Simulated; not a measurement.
**Core levels around V_P in BP (F-43m)**

The cell holds 63 atoms: 32 B and 31 P. Cell: a = 9.073 Å, b = 9.073 Å, c = 9.073 Å, α = 90.0°, β = 90.0°, γ = 90.0°. It derives from BP (space group F-43m). Nearest the centre at fractional (0.375, 0.375, 0.375): B33 at 2.16 Å, B18 at 2.16 Å, B11 at 2.18 Å, B56 at 2.18 Å, P7 at 3.18 Å, P6 at 3.18 Å, P37 at 3.18 Å, P22 at 3.19 Å.

- method: plane-wave PAW DFT, r2SCAN; core-level binding energies by total-energy differences with a full core hole, atom by atom
- program: unnamed code
- settings: cutoff 500 eV, 1×1×1 k-mesh, smearing width 0.01 eV, host energy dense -458.344 eV/atom, host miss at planned k 0.108192 eV/atom, planned k 1x1x1 Gamma-centred, labelled P_a: 62, B_b: 50, B_c: 32, P_d: 6, B_e: 3, P_f: 14, B_g: 31, PAW set soft 2, cell from the host's, relaxed in a run of its own
- cost: 1 run, 5.5 min in all on 4 threads of Arm Neoverse V1, shared host (the runs of this entry)
- notes: In doubt: the core-hole state may not be the lowest, which bears on core levels. The run is spin-polarised, with a total moment of 1.00 μB a cell (absolute 1.91). One k-point samples the zone, so gaps and level spacings can miss the band edges. The program’s warnings: locked moment state unchecked and stability check not made. What this leaves open: sampling at the zone centre alone can move energies of charged and open-shell states by tenths of an eV or more in cells of this size; r2SCAN makes the gap too small and tends to spread out bound carriers.
- shift of B 1s on B33, 2.2 Å from the centre: -0.78 eV
- shift of P 2p on P7, 3.2 Å from the centre: +0.04 eV
- shift of B 1s on B4, 3.8 Å from the centre: -0.04 eV
- shift of B 1s on B32, 4.9 Å from the centre: +0.03 eV

The largest shift is -0.78 eV, on B33: a lower binding energy, as for an atom that has gained charge or whose hole is screened by the defect's electrons. Total-energy differences hold the final-state screening. The far atom is only some ångströms off, so it stands for the bulk roughly; holes see their images.

[Hosts, paths, dates, database ids (printed as entryN), source tags and the programs' standing remarks are cut or masked in the printed files.]
